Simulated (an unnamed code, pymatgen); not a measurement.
## Powder pattern of Cs₃Tl

```cif
data_sample
_cell_length_a 6.91453
_cell_length_b 6.91453
_cell_length_c 11.62109
_cell_angle_alpha 90.0000
_cell_angle_beta 90.0000
_cell_angle_gamma 90.0000
_space_group_name_H-M_alt 'I4/mmm'
_space_group_IT_number 139
loop_
_space_group_symop_operation_xyz
  'x,y,z'
  '-x,-y,-z'
  '-y,x,z'
  'y,-x,-z'
  '-x,-y,z'
  'x,y,-z'
  'y,-x,z'
  '-y,x,-z'
  'x,-y,-z'
  '-x,y,z'
  '-y,-x,-z'
  'y,x,z'
  '-x,y,-z'
  'x,-y,z'
  'y,x,-z'
  '-y,-x,z'
  'x+1/2,y+1/2,z+1/2'
  '-x+1/2,-y+1/2,-z+1/2'
  '-y+1/2,x+1/2,z+1/2'
  'y+1/2,-x+1/2,-z+1/2'
  '-x+1/2,-y+1/2,z+1/2'
  'x+1/2,y+1/2,-z+1/2'
  'y+1/2,-x+1/2,z+1/2'
  '-y+1/2,x+1/2,-z+1/2'
  'x+1/2,-y+1/2,-z+1/2'
  '-x+1/2,y+1/2,z+1/2'
  '-y+1/2,-x+1/2,-z+1/2'
  'y+1/2,x+1/2,z+1/2'
  '-x+1/2,y+1/2,-z+1/2'
  'x+1/2,-y+1/2,z+1/2'
  'y+1/2,x+1/2,-z+1/2'
  '-y+1/2,-x+1/2,z+1/2'
loop_
_atom_site_label
_atom_site_type_symbol
_atom_site_fract_x
_atom_site_fract_y
_atom_site_fract_z
_atom_site_occupancy
  Tl1 Tl 0.000000 0.000000 0.000000 1
  Cs1 Cs 0.500000 0.500000 0.000000 1
  Cs2 Cs 0.500000 0.000000 0.250000 1
```

A made-up structure: cell and coordinates come from a PBE relaxation of a made-up starting structure.

Give the powder pattern for neutrons of λ = 1.5402 Å, 2θ from 10° to 45° (lines of intensity 0.1 or more; isotropic B of 0.3 Å² (Tl) and 0.35 Å² (Cs)).

```tsv
2θ (°)	d (Å)	I	hkl
14.893	5.9422	4.5	101
15.232	5.8105	1.1	002
18.124	4.8893	1.5	110
23.758	3.7411	100.0	112
25.741	3.4573	42.8	200
26.344	3.3795	1.5	103
29.868	2.9883	2.3	211
30.045	2.9711	1.1	202
30.742	2.9053	15.2	004
35.918	2.4976	0.8	114
36.723	2.4447	21.7	220
37.164	2.4167	1.5	213
39.831	2.2608	0.7	301
39.968	2.2533	0.7	222
40.514	2.2242	36.1	204
40.920	2.2031	0.6	105
41.243	2.1866	0.6	310
44.210	2.0465	61.5	312
```

The strongest lines are 112 at 23.76°, 312 at 44.21° and 200 at 25.74°. These are simulated lines (pymatgen; kinematic powder neutron diffraction, constant wavelength, bound coherent scattering lengths of natural elements, Lorentz factor 1/(sin² θ cos θ), nuclear scattering alone).

Intensity goes as |F|² × multiplicity × Lorentz factor, with F = Σ b exp(−B s²) × Σ exp 2πi(hx + ky + lz) over the elements, s = sin θ/λ (b in fm):

| hkl | s (Å⁻¹) | Tl: b·T × phase sum | Cs: b·T × phase sum | abs F | m | L | I |
| --- | --- | --- | --- | --- | --- | --- | --- |
| 112 | 0.134 | 8.73 × (2.00) | 5.39 × (6.00) | 49.8 | 8 | 24.1 | 100.0 |
| 110 | 0.102 | 8.75 × (2.00) | 5.40 × (-2.00) | 6.7 | 4 | 40.8 | 1.5 |
| 200 | 0.145 | 8.72 × (2.00) | 5.38 × (6.00) | 49.7 | 4 | 20.7 | 42.8 |

For 112, |F| is 100 % of what all atoms in phase would give; for 110 it is 13 %.

What the underlying runs cost (Cs3Tl), all on 4 threads of Arm Neoverse V1, shared host:

| program | run | level | atoms | k-mesh | cutoff | wall time |
| --- | --- | --- | --- | --- | --- | --- |
| pymatgen | neutron powder pattern | – | – | – | – | 1.5 s |
| unnamed code | cell relaxation | PBE | 4 | 6×6×6 | 420 eV | 29 s |

[Logs are printed without paths, hosts, clocks, repeated set-up lines and the standing remarks that a program may print on its own settings, such as how far it seeks lower states.]

[A formula made up here can match a known compound.]
